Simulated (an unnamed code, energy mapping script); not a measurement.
# Spin model of EuO in the rock-salt structure from collinear orders, part 2 of 2

Aim: the exchange couplings of EuO in the rock-salt structure from the energies of a few collinear orders, and the ordering temperature that they give.

PBE with U = 18 eV on Eu f, ortho-atomic projectors; plane waves, U on orthogonalised atomic orbitals unless named otherwise, collinear spin, no spin–orbit coupling.

So far. Step 5 (Compensated +− start in cell B (4 atoms)): The run ends antiferromagnetic, 5.12 meV a magnetic atom above the parallel order of its cell. Step 6 (Run 5 (parallel; cell C, 6 atoms)): The run ends ferromagnetic. For each magnetic atom its energy differs from the parallel run of the first cell by -0.10 meV, an error that one common reference would have brought in.

## Step 7: Uncompensated ++− start in cell C (6 atoms)

This order reverses 5.33 of the 12 neighbours at 3.66 Å, 1.33 of the 6 neighbours at 5.18 Å and 16 of the 24 neighbours at 6.34 Å, counted for an average magnetic atom.

File input.yaml:

```yaml
crystal:
  lattice:
    - [0.0, 2.58989784, 2.58989784]
    - [0.0, 2.58989784, -2.58989784]
    - [-7.76969352, -2.58989784, 0.0]
  atoms:
    - { symbol: Eu, position: [0.0, 0.0, 0.0], spin: 7.0 }
    - { symbol: Eu, position: [0.333333333, 0.333333333, 0.666666667], spin: 7.0 }
    - { symbol: Eu, position: [0.666666667, 0.666666667, 0.333333333], spin: -7.0 }
    - { symbol: O, position: [0.833333333, 0.833333333, 0.666666667] }
    - { symbol: O, position: [0.166666667, 0.166666667, 0.333333333] }
    - { symbol: O, position: [0.5, 0.5, 0.0] }
magnetization:
  spin_polarized: true
kpoints:
  mp_grid: { grid: [7, 7, 7] }
hamiltonian:
  xc: pbe
  hubbard:
    sites: [{ species: Eu, l: f, u_eff: 18.0 }]
    projectors: ortho-atomic
scf:
  occupations: { method: fermi_dirac, width: 0.05 }
  max_iter: 100
output:
  eigenvalues: true
```

Command:

```sh
$ dft run input.yaml --threads 4 --pin off --max-ram 8192MiB --backend cpu --events-out ev --progress --plain --runs-dir out
```

Numbers of over 12 decimals in the logs are rounded to 6 here.

What it wrote:

```text
[...]
Crystal: 6 atoms, lattice volume = 104.232 Å³
Basis set: ecut = 420 eV, 2005 PW (Γ)
Bands: 57, of which v1, the nominal top of the filled ones, is band 35 counted from 1 (34 counted from 0)
Symmetry: 16 space group operations
[...]
k-points: 40 of 343
[...]
k-point 1 ↑: bands = [... 31 lower, 10.2435, 10.2435, 10.5039, 10.5440, 10.5440, 10.7320, 10.7320, 13.2730, ... 18 higher]
  k-point 2 ↑: bands = [... 31 lower, 10.0910, 10.2471, 10.2471, 10.5603, 10.5603, 10.6934, 10.6934, 13.1262, ... 18 higher]
  k-point 39 ↓: bands = [... 31 lower, 13.4095, 14.7530, 15.2512, 17.6639, 17.6774, 17.9873, 18.5771, 19.1454, ... 18 higher]
Occupation matrices written to <dir>
[key lines of the parts left out:]
SCF converged after 14 iterations (8 of them in the search for the orbital order of the open f shells)
Magnetization: 7.0000 μB (38.0000 up, 31.0000 down)
Free energy (F): -28008.770048 eV
Fermi energy:    11.925595 eV
```

Elapsed: 68 s, on 4 threads of Arm Neoverse N1, shared host; peak memory 0.77 GiB; 4.1 min of CPU time.

The run ends ferrimagnetic, 4.77 meV a magnetic atom above the parallel order of its cell.

## Step 8: Parallel start in cell D (6 atoms)

The parallel order again, as the reference for this cell.

This run holds the same structure in another cell (c 8.190 → 8.972 Å, α 102.9 → 90.0°, β 102.9 → 90.0°, γ 90.0 → 120.0°).

input.yaml, the sections that differ from step 7:

```yaml
crystal:
  lattice:
    - [0.0, 2.58989784, 2.58989784]
    - [-2.58989784, 0.0, -2.58989784]
    - [-5.17979568, -5.17979568, 5.17979568]
  atoms:
    - { symbol: Eu, position: [0.0, 0.0, 0.0], spin: 7.0 }
    - { symbol: Eu, position: [0.333333333, 0.666666667, 0.666666667], spin: 7.0 }
    - { symbol: Eu, position: [0.666666667, 0.333333333, 0.333333333], spin: 7.0 }
    - { symbol: O, position: [0.666666667, 0.333333333, 0.833333333] }
    - { symbol: O, position: [0.0, 0.0, 0.5] }
    - { symbol: O, position: [0.333333333, 0.666666667, 0.166666667] }
kpoints:
  mp_grid: { grid: [8, 8, 3] }
# magnetization, hamiltonian, scf, output: as in step 7
```

What it wrote:

```text
[...]
Crystal: 6 atoms, lattice volume = 104.232 Å³
Basis set: ecut = 420 eV, 1973 PW (Γ)
Bands: 57, of which v1, the nominal top of the filled ones, is band 35 counted from 1 (34 counted from 0)
Symmetry: 36 space group operations
[...]
k-points: 25 of 192
[...]
k-point 0 ↑: bands = [... 31 lower, 6.2719, 6.2719, 6.2719, 6.2789, 6.2789, 8.6239, 8.6239, 9.4613, ... 18 higher]
  k-point 1 ↑: bands = [... 31 lower, 6.2391, 6.2484, 6.2727, 6.2756, 6.2809, 8.0120, 9.0844, 9.0844, ... 18 higher]
  k-point 2 ↑: bands = [... 31 lower, 6.2329, 6.2414, 6.2425, 6.2513, 6.2686, 8.6303, 8.6757, 9.3167, ... 18 higher]
  k-point 24 ↓: bands = [... 31 lower, 19.4041, 19.9138, 20.0482, 20.9214, 21.2436, 22.0505, 22.1042, 22.4029, ... 18 higher]
Occupation matrices written to <dir>
[key lines of the parts left out:]
SCF converged after 21 iterations (16 of them in the search for the orbital order of the open f shells)
Magnetization: 21.0000 μB (45.0000 up, 24.0000 down)
Free energy (F): -28008.784594 eV
Fermi energy:    11.861103 eV
```

Run time: 2.1 min. Hardware: 4 threads; peak memory 0.66 GiB.

The run ends ferromagnetic. For each magnetic atom its energy differs from the parallel run of the first cell by -0.17 meV, an error that one common reference would have brought in.

## Step 9: Run 8 (uncompensated ++−; cell D, 6 atoms)

This order reverses 4 of the 12 neighbours at 3.66 Å, 4 of the 6 neighbours at 5.18 Å and 12 of the 24 neighbours at 6.34 Å, counted for an average magnetic atom.

Edit input.yaml of step 8 so:

```diff
@@ -8,3 +8,3 @@
     - { symbol: Eu, position: [0.333333333, 0.666666667, 0.666666667], spin: 7.0 }
-    - { symbol: Eu, position: [0.666666667, 0.333333333, 0.333333333], spin: 7.0 }
+    - { symbol: Eu, position: [0.666666667, 0.333333333, 0.333333333], spin: -7.0 }
     - { symbol: O, position: [0.666666667, 0.333333333, 0.833333333] }
```

What it wrote:

```text
[...]
Crystal: 6 atoms, lattice volume = 104.232 Å³
Basis set: ecut = 420 eV, 1973 PW (Γ)
Bands: 57, of which v1, the nominal top of the filled ones, is band 35 counted from 1 (34 counted from 0)
Symmetry: 12 space group operations
[...]
k-points: 25 of 192
[...]
k-point 1 ↑: bands = [... 31 lower, 9.0825, 9.3649, 9.9040, 9.9040, 10.2824, 10.4958, 10.4958, 14.4411, ... 18 higher]
  k-point 2 ↑: bands = [... 31 lower, 9.2637, 9.4581, 9.6933, 9.7566, 10.1608, 10.4709, 10.5240, 14.4900, ... 18 higher]
  k-point 24 ↓: bands = [... 31 lower, 15.1830, 16.1364, 16.4059, 16.6442, 17.2068, 17.6325, 18.7815, 19.0382, ... 18 higher]
Occupation matrices written to <dir>
[key lines of the parts left out:]
SCF converged after 13 iterations (8 of them in the search for the orbital order of the open f shells)
Magnetization: 7.0000 μB (38.0000 up, 31.0000 down)
Free energy (F): -28008.774242 eV
Fermi energy:    11.883527 eV
```

Elapsed: 37 s, on 4 threads; peak memory 0.64 GiB.

The run ends ferrimagnetic, 3.45 meV a magnetic atom above the parallel order of its cell.

## Step 10: Order 9: parallel, cell E of 6 atoms

The parallel order again, as the reference for this cell.

This run holds the same structure in another cell (b 3.663 → 5.180 Å, c 8.972 → 6.344 Å, α 90.0 → 114.1°, β 90.0 → 106.8°, γ 120.0 → 90.0°).

input.yaml, the sections that differ from step 9:

```yaml
crystal:
  lattice:
    - [0.0, -2.58989784, -2.58989784]
    - [-5.17979568, 0.0, 0.0]
    - [2.58989784, 5.17979568, -2.58989784]
  atoms:
    - { symbol: Eu, position: [0.666666667, 0.666666667, 0.333333333], spin: 7.0 }
    - { symbol: Eu, position: [0.333333333, 0.333333333, 0.666666667], spin: 7.0 }
    - { symbol: Eu, position: [0.0, 0.0, 0.0], spin: 7.0 }
    - { symbol: O, position: [0.666666667, 0.166666667, 0.333333333] }
    - { symbol: O, position: [0.333333333, 0.833333333, 0.666666667] }
    - { symbol: O, position: [0.0, 0.5, 0.0] }
kpoints:
  mp_grid: { grid: [7, 7, 7] }
# magnetization, hamiltonian, scf, output: as in step 9
```

What it wrote:

```text
[...]
Crystal: 6 atoms, lattice volume = 104.232 Å³
Basis set: ecut = 420 eV, 2005 PW (Γ)
Bands: 57, of which v1, the nominal top of the filled ones, is band 35 counted from 1 (34 counted from 0)
Symmetry: 24 space group operations
[...]
k-points: 64 of 343
[...]
k-point 0 ↑: bands = [... 31 lower, 6.2122, 6.2122, 6.2719, 6.2719, 6.2719, 8.9813, 8.9813, 9.5592, ... 18 higher]
  k-point 1 ↑: bands = [... 31 lower, 6.1979, 6.2239, 6.2521, 6.2608, 6.2691, 8.6613, 9.3127, 9.5039, ... 18 higher]
  k-point 2 ↑: bands = [... 31 lower, 6.1961, 6.2012, 6.2314, 6.2346, 6.2622, 8.6376, 9.2802, 9.8304, ... 18 higher]
  k-point 63 ↓: bands = [... 31 lower, 19.2266, 19.5837, 19.5837, 20.6490, 20.6490, 22.2084, 22.2084, 22.4681, ... 18 higher]
Occupation matrices written to <dir>
[key lines of the parts left out:]
SCF converged after 21 iterations (16 of them in the search for the orbital order of the open f shells)
Magnetization: 21.0000 μB (45.0000 up, 24.0000 down)
Free energy (F): -28008.784566 eV
Fermi energy:    11.894973 eV
```

It took 5.6 min on 4 threads; peak memory 0.96 GiB.

The run ends ferromagnetic. For each magnetic atom its energy differs from the parallel run of the first cell by -0.16 meV, an error that one common reference would have brought in.

## Step 11: Uncompensated ++− start in cell E (6 atoms)

This order reverses 6.67 of the 12 neighbours at 3.66 Å, 2.67 of the 6 neighbours at 5.18 Å and 8 of the 24 neighbours at 6.34 Å, counted for an average magnetic atom.

Edit input.yaml of step 10 so:

```diff
@@ -8,3 +8,3 @@
     - { symbol: Eu, position: [0.333333333, 0.333333333, 0.666666667], spin: 7.0 }
-    - { symbol: Eu, position: [0.0, 0.0, 0.0], spin: 7.0 }
+    - { symbol: Eu, position: [0.0, 0.0, 0.0], spin: -7.0 }
     - { symbol: O, position: [0.666666667, 0.166666667, 0.333333333] }
```

What it wrote:

```text
[...]
Crystal: 6 atoms, lattice volume = 104.232 Å³
Basis set: ecut = 420 eV, 2005 PW (Γ)
Bands: 57, of which v1, the nominal top of the filled ones, is band 35 counted from 1 (34 counted from 0)
Symmetry: 8 space group operations
[...]
k-points: 64 of 343
[...]
k-point 1 ↑: bands = [... 31 lower, 9.4823, 9.8355, 9.8739, 9.9395, 10.4285, 10.5430, 10.6369, 14.1483, ... 18 higher]
  k-point 2 ↑: bands = [... 31 lower, 9.8321, 9.8810, 10.0082, 10.0757, 10.1275, 10.2872, 10.5219, 13.6732, ... 18 higher]
  k-point 63 ↓: bands = [... 31 lower, 15.9237, 16.0394, 16.5816, 17.0164, 17.0547, 18.8296, 18.8495, 18.8815, ... 18 higher]
Occupation matrices written to <dir>
[key lines of the parts left out:]
SCF converged after 13 iterations (8 of them in the search for the orbital order of the open f shells)
Magnetization: 7.0000 μB (38.0000 up, 31.0000 down)
Free energy (F): -28008.766939 eV
Fermi energy:    11.916189 eV
```

It took 2.3 min on 4 threads; peak memory 0.92 GiB.

The run ends ferrimagnetic, 5.88 meV a magnetic atom above the parallel order of its cell.

## Step 12: From energies to couplings

Each energy difference is a sum of couplings weighted by the pairs that the order reverses. A few near shells are fitted to the differences by least squares. Energies are those extrapolated to zero occupation width, not the free energies F.

The orders side by side; each is measured from the parallel order in the same cell and on the same mesh:

| order | atoms | energy (meV a magnetic atom) | moments (μB) | moments kept as typed | opposed neighbours at 3.66, 5.18, 6.34 Å |
| --- | --- | --- | --- | --- | --- |
| parallel in cell A | 4 | 0.00 | 6.83 | yes | 0, 0, 0 |
| compensated +− in cell A | 4 | 7.28 | 6.82 | yes | 8, 0, 16 |
| parallel in cell B | 4 | 0.00 | 6.83 | yes | 0, 0, 0 |
| compensated +− in cell B | 4 | 5.12 | 6.82 | yes | 6, 6, 12 |
| parallel in cell C | 6 | 0.00 | 6.83 | yes | 0, 0, 0 |
| uncompensated ++− in cell C | 6 | 4.77 | 6.82 | yes | 5.33, 1.33, 16 |
| parallel in cell D | 6 | 0.00 | 6.83 | yes | 0, 0, 0 |
| uncompensated ++− in cell D | 6 | 3.45 | 6.82 | yes | 4, 4, 12 |
| parallel in cell E | 6 | 0.00 | 6.83 | yes | 0, 0, 0 |
| uncompensated ++− in cell E | 6 | 5.88 | 6.82 | yes | 6.67, 2.67, 8 |

Fitted to E = −Σ J e·e over ordered pairs of unit vectors (J > 0 favours parallel moments):

| pair | distance (Å) | neighbours | J (meV) |
| --- | --- | --- | --- |
| Eu–Eu | 3.66 | 12 | 0.450 |
| Eu–Eu | 5.18 | 6 | -0.0269 |
| Eu–Eu | 6.34 | 24 | 0.00227 |
| Eu–Eu | 7.33 | 12 | -0.00142 |

The input holds a fault put in on purpose (an enormous U); how much that matters here was not tested apart from the other changes.

The first set of runs (PBE+U (6 eV)) serves for comparison.

| quantity | this set | first set |
| --- | --- | --- |
| J at 3.66 Å, meV | 0.450 | 1.19 |
| J at 5.18 Å, meV | -0.0269 | 0.336 |
| J at 6.34 Å, meV | 0.00227 | 0.00521 |
| J at 7.33 Å, meV | -0.00142 | 0.0116 |
| ordering temperature, mean field, K | 40.8 | 128 |

The coupling that led in the first set goes from 1.19 to 0.450 meV.

[Logs and program files are shortened in this print: banners, set-up blocks, solver, clock and traceback lines can be left out without a mark of their own.]

[Logs are printed without paths, hosts, clocks, repeated set-up lines and the standing remarks that a program may print on its own settings, such as how far it seeks lower states.]

[Hosts, paths, dates, database ids (printed as entryN), source tags and the programs' standing remarks are cut or masked in the printed files.]

[Where a cell is said to come from a database of computed structures, the database is the Materials Project.]
